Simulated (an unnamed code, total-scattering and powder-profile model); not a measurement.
# A powder scan of Sn3PbS4

Simulated profile: kinematic lines, pseudo-Voigt shape with a Gaussian part from the instrument and a Lorentzian part 0.9λ/(D cos θ) + 4ε tan θ from the sample; no absorption or asymmetry.

Set-up: X-rays of λ = 0.8266 Å; 2° to 20° in steps of 0.005°; instrument width H² = U tan²θ + V tan θ + W with U = 0.00233, V = -2.63e-05, W = 7.21e-05 deg²; strongest peak 10000 counts, Poisson noise, background 2 % of it at low angle. The phase is pure Sn3PbS4. A made-up structure: cell and coordinates come from a r2SCAN relaxation of a made-up starting structure. Peaks picked from the smoothed scan:

```csv
2θ (°),height,FWHM (°)
4.129,49.8,0.017
8.262,10.3,0.023
10.547,4.5,0.027
11.307,18.0,0.018
11.356,32.1,0.029
11.837,3.6,0.030
12.408,5.3,0.029
12.542,6.3,0.032
13.372,61.1,0.033
13.455,57.1,0.027
14.453,100.0,0.034
15.880,76.4,0.036
16.265,5.9,0.027
16.400,69.4,0.062
16.569,76.4,0.038
17.181,1.8,0.039
17.894,2.3,0.051
17.955,2.3,0.024
19.625,1.5,0.046
```

Picked widths are read at half the prominence, so those of peaks with close neighbours or at the end of the range are artefacts.

**Task.** Index the well-separated peaks and refine the cell.

On monoclinic axes (1/d² = h²a*² + k²b*² + l²c*² + 2hl a*c* cos β*) the peaks free of neighbours at other d are 4.129° = 001, 8.262° = 002, 10.547° = 100, 11.837° = 010, 12.408° = 003, 12.542° = 011, 13.372° = 1 0 -2, 13.455° = 102, 14.453° = 012, 15.880° = 110, 16.265° = 1 0 -3, 16.569° = 004, 17.181° = 013, 19.625° = 1 0 -4. Least squares on the picked positions gives a = 4.4964 Å, b = 4.0081 Å, c = 11.4737 Å, β = 90.35°, r.m.s. 0.0009° in 2θ. The other picked peaks are weak, overlap or lie at the end of the range, and are left out of the fit.

The simulation used a = 4.4964 Å, b = 4.0081 Å, c = 11.4741 Å, β = 90.36° in Pm, with microstrain 0.001; 22 lines above 0.2 % of the strongest lie in the range and 19 maxima were picked. The fitted edges miss the true ones by up to 0.0004 Å.

In the true structure no condition holds for general hkl: the lattice is primitive. The space group sets no further condition on zones or rows. Absences alone leave P2, Pm and P2/m; intensities must choose among them.

The run (unnamed code, cell relaxation, r2SCAN, Sn3PbS4, 8 atoms, k-mesh 6×6×3, cutoff 500 eV) took 2.1 min on 4 threads of Intel Xeon at 2.60GHz (Ice Lake), shared host.

[Logs are printed without paths, hosts, clocks, repeated set-up lines and the standing remarks that a program may print on its own settings, such as how far it seeks lower states.]

[A formula made up here can match a known compound.]
